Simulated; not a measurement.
# 2H-TaSSe monolayer in a perpendicular field, part 2 of 2

Aim: how the 2H-TaSSe monolayer screens a field along its normal, and what the field does to its bands. A positive field points along +c.

Plane-wave DFT, PBE-D3(BJ), built-in PAW (set soft_1); PAW set soft_1.

So far. Step 2 (Relaxation): The lattice constant a goes from 3.405 to 3.375 Å.

## Step 3: Single point, field 0

A sawtooth potential applies the field, turning back in the middle of the vacuum. With the dipole correction the typed value is the field outside the slab. The induced dipole is small, so the SCF threshold is tight.

The cell differs from the one that the last finished run ended in (c 38.225 → 21.242 Å).

Input file input.yaml:

```yaml
crystal:
  lattice:
    - [3.3747055969, 0.0, 0.0]
    - [-1.6873527984, 2.9225807772, 0.0]
    - [0.0, 0.0, 21.2422654722]
  atoms:
    - { symbol: Se, position: [0.3333333333, 0.6666666667, 0.4236836232] }
    - { symbol: Ta, position: [0.0, 0.0, 0.5050649532] }
    - { symbol: S, position: [0.3333333333, 0.6666666667, 0.5763163768] }
kpoints:
  mp_grid: { grid: [18, 18, 1] }
  band_path:
    path: [[0, 0, 0], [0.5, 0, 0], [0.33333333, 0.33333333, 0], [0, 0, 0]]
    npoints: 16
hamiltonian:
  xc: pbe
  dispersion: d3bj
  pseudopotentials: { kind: paw, paw: { folder: soft_1 } }
scf:
  occupations: { method: fermi_dirac, width: 0.02585 }
  convergence: { dr2_threshold: 1.0e-10 }
efield:
  axis: 3
  dipole_correction: true
  ramp_position: 0.97
  ramp_width: 0.06
  amplitude: 0
output:
  dos: { projected: true, e_range: [-6, 5] }
  write_potential: true
  write_density: true
  volumetric_format: npy
  elf: true
```

Command:

```
$ dft run input.yaml --threads 2 --pin off --max-ram 3072MiB --backend cpu --events-out ev --progress --plain --runs-dir out
```

Numbers of over 12 decimals in the logs are rounded to 6 here.

The log of the run:

```text
[...]
Crystal: 3 atoms, lattice volume = 209.509 Å³
Basis set: ecut = 420 eV, 4139 PW (Γ)
Bands: 22, of which v1, the nominal top of the filled ones, is band 18 counted from 1 (17 counted from 0)
Symmetry: 6 space group operations
[...]
k-points: 37 of 324 (time reversal used)
[...]
SCF iter   1: F=—  HF=-16308.565106 eV  |F-HF|=—  |Δ(HF+E_count)|=         —  Δρ=2.36e-2  dr2=1.62e0  ethr=3.10e-3  p=0.000 e·Å  D=4.83e-7 V/Å  ΔV_dip=-0.00 eV  dr2_dipole=1.62e-2  V_vac-E_F(+/−)=6.56/6.56 eV  ⟨swp⟩=10.7  Hψ=5219  notcnv=0
efield: sawtooth ramp at fractional position 0.9700 (set: `efield.ramp_position`, or a place that a band, a saddle search or an elastic batch's reference lends), width 0.0600; the density the first Hamiltonian is built on has a dipole p = 0.000 e·Å; the dipole correction subtracts the counter field D = 4.83e-7 V/Å, which shifts the + side's vacuum level by -0.00 eV against the − side's; the planar-averaged density in the ramp window peaks in size at 8.8e-6 e/Å³
[...]
SCF iter   2: F=—  HF=-16308.283461 eV  |F-HF|=—  |Δ(HF+E_count)|=   2.82e-1  Δρ=1.39e-2  dr2=8.76e-1  ethr=3.10e-3  p=-0.030 e·Å  D=-2.59e-2 V/Å  ΔV_dip=0.55 eV  dr2_dipole=6.51e-3  V_vac-E_F(+/−)=5.09/4.54 eV  ⟨swp⟩=3.8  Hψ=2312  notcnv=0  defer=4
[...]
SCF iter  12: F=-16308.100829 eV  HF=-16308.100829 eV  |F-HF|=1.15e-10  |Δ(HF+E_count)|=   2.45e-9  Δρ=1.30e-7  dr2=5.93e-11  ethr=1.00e-12  p=-0.014 e·Å  D=-1.21e-2 V/Å  ΔV_dip=0.26 eV  dr2_dipole=9.21e-12  V_vac-E_F(+/−)=5.71/5.45 eV  ⟨swp⟩=5.7  Hψ=2836  notcnv=0
SCF 1 converged in 12 iterations: F = -16308.100829 eV  dr2 = 5.93e-11
[...]
NSCF: frozen V_eff on 49 k-points
efield: sawtooth ramp at fractional position 0.9700 (kept from the solve that this one continues, or follows in the run), width 0.0600; the density the first Hamiltonian is built on has a dipole p = -0.014 e·Å; the dipole correction subtracts the counter field D = -1.21e-2 V/Å, which shifts the + side's vacuum level by +0.26 eV against the − side's; the planar-averaged density in the ramp window peaks in size at 8.8e-6 e/Å³
WARN: The output density's exchange-correlation potential varies sharply where the density is thin. Do not read a vacuum level from v_tot or v_xc, or from such a field of the output density. On a cell that repeats whose density bears no net charge and no dipole along the vacuum's axis use v_es (v_loc + v_h of the components); under efield.dipole_correction with no amplitude use v_es + v_field, which holds any externa [...]
SCF converged after 12 iterations
Free energy (F): -16308.100829 eV
[...]
Internal energy: -16308.094691 eV  (E = F + TS)
E sigma→0 (E₀):  -16308.097760 eV
Entropy (-TS):   -0.006138 eV (-2.046 meV/atom)
Fermi energy:    -0.900282 eV
Dipole field:    D = -0.012137 V/Å  (p = -0.014053 e·Å, saw-weighted, corrected)
Work function:   Φ+ = 5.7105 eV   Φ− = 5.4526 eV
Levels:          The Fermi level and band energies are counted from a zero that moves with the ramp; work functions are not
[...]
--- Band table (eV; the first three rows and the last of 37) ---
  k-point 0: bands = [... 14 lower, -2.6150, -1.7479, -1.7479, -0.0242, 2.3726, 2.3726, 2.4796, 2.4796]
  k-point 1: bands = [... 14 lower, -2.6626, -1.8082, -1.7902, -0.0586, 2.2757, 2.3838, 2.4294, 2.4777]
  k-point 2: bands = [... 14 lower, -2.8673, -1.9549, -1.8875, -0.1827, 2.0177, 2.3234, 2.3396, 2.7182]
  k-point 36: bands = [... 14 lower, -4.3473, -3.6987, -2.6885, -0.2588, 1.3942, 3.0548, 3.5543, 4.7353]
```

Run time: 15 s. Hardware: 2 threads of Arm Neoverse V1, shared host; peak memory 0.51 GiB.

This step gave:

- energy at zero smearing: -16308.0978 eV
- work function, upper face: 5.710 eV
- work function, lower face: 5.453 eV
- dipole along the normal: -0.01405 e·Å
- step between the vacuum levels: 0.2578 eV

Running mean over a fixed 2.5 Å (it still follows the layers) of the planar mean; the ramp of the sawtooth is left out. Table of electron's electrostatic potential energy less the Fermi level by z:

| z (Å) | electron's electrostatic potential energy less the Fermi level (eV) |
| --- | --- |
| 3.0 | 5.45 |
| 3.5 | 5.45 |
| 4.0 | 5.45 |
| 4.5 | 5.45 |
| 5.0 | 5.45 |
| 5.5 | 5.44 |
| 6.0 | 5.42 |
| 6.5 | 5.29 |
| 7.0 | 4.70 |
| 7.5 | 3.26 |
| 8.0 | 1.67 |
| 8.5 | -0.209 |
| 9.0 | -2.47 |
| 9.5 | -5.58 |
| 10.0 | -7.74 |
| 10.5 | -8.70 |
| 11.0 | -9.35 |
| 11.5 | -9.18 |
| 12.0 | -6.36 |
| 12.5 | -2.88 |
| 13.0 | -0.310 |
| 13.5 | 2.30 |
| 14.0 | 4.55 |
| 14.5 | 5.47 |
| 15.0 | 5.66 |
| 15.5 | 5.70 |
| 16.0 | 5.71 |
| 16.5 | 5.71 |
| 17.0 | 5.71 |
| 17.5 | 5.71 |
| 18.0 | 5.71 |

The density of states has structure finer than the step of the table below, so its rows give means over 0.25 eV, whole bins alone (the curve runs from -6 to 1.99 eV). Peaks (eV: height): -4.100: 5.53, -3.820: 6.87, -3.660: 7.35, -2.830: 6.53, -1.590: 7.08, -1.200: 4.77, -0.070: 4.59.

Density of states against energy, zero at the Fermi level; means over each step:

energy (eV), density of states (states/eV a cell) and a bar:
```
    -5.75       0.36 ##
    -5.50       1.40 ########
    -5.25       1.78 ##########
    -5.00       2.53 ##############
    -4.75       2.63 ###############
    -4.50       1.70 ##########
    -4.25       1.91 ###########
    -4.00       2.21 ############
    -3.75       5.36 ##############################
    -3.50       0.96 #####
    -3.25       1.15 ######
    -3.00       3.13 ##################
    -2.75       3.93 ######################
    -2.50       2.40 #############
    -2.25       1.55 #########
    -2.00       1.01 ######
    -1.75       2.52 ##############
    -1.50       4.56 ##########################
    -1.25       3.57 ####################
    -1.00       2.69 ###############
    -0.75       0.07 
    -0.50       0.19 #
    -0.25       2.07 ############
     0.00       2.84 ################
     0.25       1.43 ########
     0.50       0.93 #####
     0.75       0.51 ###
     1.00       0.02 
     1.25       0.00
```

Projected DOS per atom over height of the atomic layer and energy from the Fermi level. Layers: Se Ta S from below.

Ten even steps from '0' (0.00 states/eV) to '9' (2.09 states/eV), each cell a mean:
```
000
000
000
010
040
191
030
000
833
936
413
222
245
548
112
446
335
322
344
234
122
000
```
Columns: height of the atomic layer (Å) from 9 to 12.2 (not evenly spaced); rows upwards: energy from the Fermi level (eV) from -5.96 to 1.96.

Electronic bands along the path, in eV, zero at the Fermi level:

| point | band 14 | band 15 | band 16 | band 17 | band 18 | band 19 | band 20 | band 21 |
| --- | --- | --- | --- | --- | --- | --- | --- | --- |
| Γ | -2.42 | -1.71 | -0.85 | -0.85 | 0.88 | 3.27 | 3.27 | 3.38 |
| halfway | -3.06 | -2.37 | -1.34 | -1.25 | -0.03 | 2.76 | 3.03 | 3.60 |
| M | -3.75 | -2.83 | -1.61 | -0.95 | -0.33 | 3.44 | 3.71 | 4.21 |
| halfway | -3.68 | -2.94 | -2.35 | -1.63 | 0.20 | 3.01 | 3.99 | 4.38 |
| K | -3.87 | -3.45 | -2.80 | -1.79 | 0.64 | 2.29 | 3.96 | 4.45 |
| halfway | -3.25 | -2.80 | -1.76 | -1.07 | -0.03 | 2.53 | 3.23 | 3.56 |
| Γ | -2.42 | -1.71 | -0.85 | -0.85 | 0.88 | 3.27 | 3.27 | 3.38 |

ELF in the ca plane at fractional y = 0.667, with atoms of Se and S within 0.2 Å of it. It is the smooth field of the valence electrons, not physical close to the nuclei.

Values, 5 rows by 16 columns, each cell a mean:
```
0.00 0.00 0.00 0.01 0.08 0.25 0.22 0.24 0.22 0.16 0.02 0.00 0.00 0.00 0.00 0.00
0.00 0.00 0.00 0.07 0.38 0.59 0.44 0.20 0.53 0.54 0.19 0.01 0.00 0.00 0.00 0.00
0.00 0.00 0.02 0.33 0.81 0.60 0.61 0.34 0.62 0.78 0.63 0.09 0.00 0.00 0.00 0.00
0.00 0.00 0.03 0.38 0.85 0.45 0.56 0.36 0.46 0.71 0.69 0.12 0.00 0.00 0.00 0.00
0.00 0.00 0.01 0.16 0.62 0.73 0.58 0.25 0.70 0.76 0.38 0.03 0.00 0.00 0.00 0.00
```
Columns run along c (16.0 Å, from fractional 0.16 to 0.92 of the cell), rows up along a (3.4 Å). Atoms in or near the plane, at fractional coordinates: Se at (0.42, 0.33), S at (0.58, 0.33).

Electrostatic potential energy in the ca plane at fractional y = 0.667, with atoms of Se and S within 0.2 Å of it. With pseudopotentials it is smooth inside the atoms' cores, unlike the true potential.

Ten even steps from '0' (-27 eV) to '9' (5 eV), each cell a mean:
```
99999999999999988864346889999999999999999999
99999999999999998864346899999999999999999999
99999999999999877775557788999999999999999999
99999999999997434677776434799999999999999999
99999999999984364368874000489999999999999999
99999999999973698258871000179999999999999999
99999999999983597268872000289999999999999999
99999999999986332477775201689999999999999999
99999999999998766776567767899999999999999999
```
Columns run along c (16.0 Å, from fractional 0.16 to 0.92 of the cell; values clipped at the 3rd and 97th percentile), rows up along a (3.4 Å). Atoms in or near the plane, at fractional coordinates: Se at (0.42, 0.33), S at (0.58, 0.33).

Valence density in the ca plane at fractional y = 0.667, with atoms of Se and S within 0.2 Å of it. It is the smooth field of the valence electrons, not physical close to the nuclei.

Ten steps, logarithmic in the rise over the least value, from '0' (0 e/Å³) to '9' (37 e/Å³), each cell a mean:
```
00000000000000000000011111110000000000000000
00000000000000000000001112110000000000000000
00000000000000000001111111111100000000000000
00000000000000000012221111122211000000000000
00000000000000000135642111122222000000000000
00000000000000000148962111222122100000000000
00000000000000000137852111122222100000000000
00000000000000000123422111122221000000000000
00000000000000000011111111111110000000000000
```
Columns run along c (16.0 Å, from fractional 0.09 to 0.84 of the cell), rows up along a (3.4 Å). Atoms in or near the plane, at fractional coordinates: Se at (0.42, 0.33), S at (0.58, 0.33).

The work function of the upper face is 5.71 eV.

## Step 4: Atoms held, field 0.1 V/Å

input.yaml, as its differences from that of step 3:

```diff
@@ -24,7 +24,6 @@
   dipole_correction: true
-  ramp_position: 0.97
-  ramp_width: 0.06
-  amplitude: 0
+  ramp_position: 0.9412
+  ramp_width: 0.1106
+  amplitude: 0.1
 output:
-  dos: { projected: true, e_range: [-6, 5] }
   write_potential: true
@@ -32,2 +31 @@
   volumetric_format: npy
-  elf: true
```

The log of the run:

```text
[...]
Crystal: 3 atoms, lattice volume = 209.509 Å³
Basis set: ecut = 420 eV, 4139 PW (Γ)
Bands: 22, of which v1, the nominal top of the filled ones, is band 18 counted from 1 (17 counted from 0)
Symmetry: 6 space group operations
[...]
k-points: 37 of 324 (time reversal used)
[...]
--- Band table (eV; the first three rows and the last of 37) ---
  k-point 0: bands = [... 14 lower, -2.6194, -1.7489, -1.7489, -0.0181, 2.3732, 2.3732, 2.4806, 2.4806]
  k-point 1: bands = [... 14 lower, -2.6665, -1.8094, -1.7918, -0.0528, 2.2710, 2.3895, 2.4281, 2.4806]
  k-point 2: bands = [... 14 lower, -2.8701, -1.9567, -1.8904, -0.1776, 2.0109, 2.3323, 2.3397, 2.7199]
  k-point 36: bands = [... 14 lower, -4.3445, -3.6984, -2.6888, -0.2586, 1.3957, 3.0546, 3.5531, 4.7355]
[key lines of the parts left out:]
SCF converged after 12 iterations
Free energy (F): -16308.100876 eV
Fermi energy:    -0.897974 eV
Dipole field:    D = 0.012951 V/Å  (p = 0.014995 e·Å, saw-weighted, corrected)
```

Run time: 15 s. Hardware: 2 threads; peak memory 0.49 GiB.

The dipole is 0.0150 e·Å, 0.0290 e·Å from its value without field.

## Step 5: Single point, field -0.1 V/Å

input.yaml, as its differences from that of step 4:

```diff
@@ -26,3 +26,3 @@
   ramp_width: 0.1106
-  amplitude: 0.1
+  amplitude: -0.1
 output:
```

The log of the run:

```text
[...]
Crystal: 3 atoms, lattice volume = 209.509 Å³
Basis set: ecut = 420 eV, 4139 PW (Γ)
Bands: 22, of which v1, the nominal top of the filled ones, is band 18 counted from 1 (17 counted from 0)
Symmetry: 6 space group operations
[...]
k-points: 37 of 324 (time reversal used)
[...]
--- Band table (eV; the first three rows and the last of 37) ---
  k-point 0: bands = [... 14 lower, -2.6097, -1.7459, -1.7459, -0.0294, 2.3727, 2.3727, 2.4799, 2.4799]
  k-point 1: bands = [... 14 lower, -2.6578, -1.8060, -1.7876, -0.0636, 2.2808, 2.3789, 2.4313, 2.4762]
  k-point 2: bands = [... 14 lower, -2.8636, -1.9521, -1.8838, -0.1868, 2.0248, 2.3151, 2.3406, 2.7176]
  k-point 36: bands = [... 14 lower, -4.3491, -3.6980, -2.6870, -0.2579, 1.3937, 3.0557, 3.5565, 4.7360]
[key lines of the parts left out:]
SCF converged after 12 iterations
Free energy (F): -16308.103687 eV
Fermi energy:    -0.901522 eV
Dipole field:    D = -0.037219 V/Å  (p = -0.043092 e·Å, saw-weighted, corrected)
```

Wall time 15 s (2 threads); peak memory 0.49 GiB.

The dipole is -0.0431 e·Å, -0.0290 e·Å from its value without field.

## Step 6: Response, atoms held

This step: plane-wave DFT, PBE-D3(BJ), built-in PAW (set soft_1); response to a field along the normal, atoms held; PAW set soft_1.

The dipoles give the slope, and the difference of two potentials shows where the field is screened.

Numbers from this step:

```yaml
equivalent_conductor_thickness_p_eps_0ae: 5.329 Å
distance_between_the_outer_atoms: 3.242 Å
```

Dipole of the cell against applied field:

| applied field (V/Å) | dipole of the cell (e·Å) |
| --- | --- |
| -0.1000 | -0.0431 |
| 0.0000 | -0.0141 |
| 0.1000 | 0.0150 |

Local field over the applied field, running mean. From the potentials at -0.1 and 0.1 V/Å; running mean over 2.5 Å. Local field over applied field against z:

z (Å), local field over applied field and a bar:
```
      4.5      0.999 ##############################
      5.0      0.996 ##############################
      5.5      0.987 ##############################
      6.0      0.964 #############################
      6.5      0.906 ###########################
      7.0      0.791 ########################
      7.5      0.628 ##################
      8.0      0.451 #############
      8.5      0.274 #######
      9.0      0.133 ###
      9.5      0.068 #
     10.0      0.045 
     10.5      0.032 
     11.0      0.043 
     11.5      0.067 #
     12.0      0.119 ###
     12.5      0.240 ######
     13.0      0.412 ############
     13.5      0.592 #################
     14.0      0.763 #######################
     14.5      0.892 ###########################
     15.0      0.960 #############################
     15.5      0.987 ##############################
     16.0      0.996 ##############################
     16.5      0.999 ##############################
     17.0      1.000 ##############################
```

Electrons, planar mean, per unit field. Table of induced electron density by z:

z (Å), induced electron density (e/Å³ per V/Å) and a bar from the least value:
```
      4.5    0.00001 ###############
      5.0    0.00002 ###############
      5.5    0.00006 ###############
      6.0    0.00017 ################
      6.5    0.00047 #################
      7.0    0.00122 ####################
      7.5    0.00265 ##########################
      8.0    0.00366 ##############################
      8.5    0.00162 ######################
      9.0    0.00078 ##################
      9.5    0.00080 ##################
     10.0   -0.00110 ##########
     10.5   -0.00035 ##############
     11.0    0.00081 ##################
     11.5    0.00017 ################
     12.0   -0.00095 ###########
     12.5   -0.00107 ###########
     13.0   -0.00364 
     13.5   -0.00311 ##
     14.0   -0.00144 #########
     14.5   -0.00054 #############
     15.0   -0.00018 ##############
     15.5   -0.00006 ###############
     16.0   -0.00002 ###############
     16.5    0.00000 ###############
     17.0    0.00000 ###############
```

By hand: between -0.1 and 0.1 V/Å the dipole changes by 0.05809 e·Å, a slope of 0.2904 e·Å²/V. A perfect conductor of thickness t has p = ε₀AEt, so t = 180.95 × 0.2904 / 9.863 = 5.33 Å (e/ε₀ = 180.95 V·Å, A in Å²).

The induced dipole is that of a conductor 5.33 Å thick.

## Step 7: What came out

- gap without field: none
- work function, upper face: 5.71 eV
- step between the vacuum levels: 0.258 eV
- equivalent conductor thickness, atoms held: 5.33 Å

**Reading.** The induced dipole equals that of a perfect conductor 5.33 Å thick, while the outer atoms lie 3.24 Å apart. The two faces differ: the vacuum level above lies 0.26 eV higher than the one below. There is no gap over 0.03 eV, with or without the field. The first relaxation ran with spin and lost its moment, and the later runs have none; other magnetic states were not tried. Spin-orbit coupling is left out, which matters for the bands of elements this heavy.

[Logs are printed without paths, hosts, clocks, repeated set-up lines and the standing remarks that a program may print on its own settings, such as how far it seeks lower states.]

[Hosts, paths, dates, database ids (printed as entryN), source tags and the programs' standing remarks are cut or masked in the printed files.]

[Maps of the electrostatic potential energy from the program leave out the sawtooth potential of an applied field or a dipole correction, so their vacuum need not be flat; planar profiles and work functions include it.]

[The density of states shown here was stored with 400 of the rows of the run's finer table, so its peaks can read low, often by over a quarter, or be missed, and its means over a window can be off by a tenth or more.]
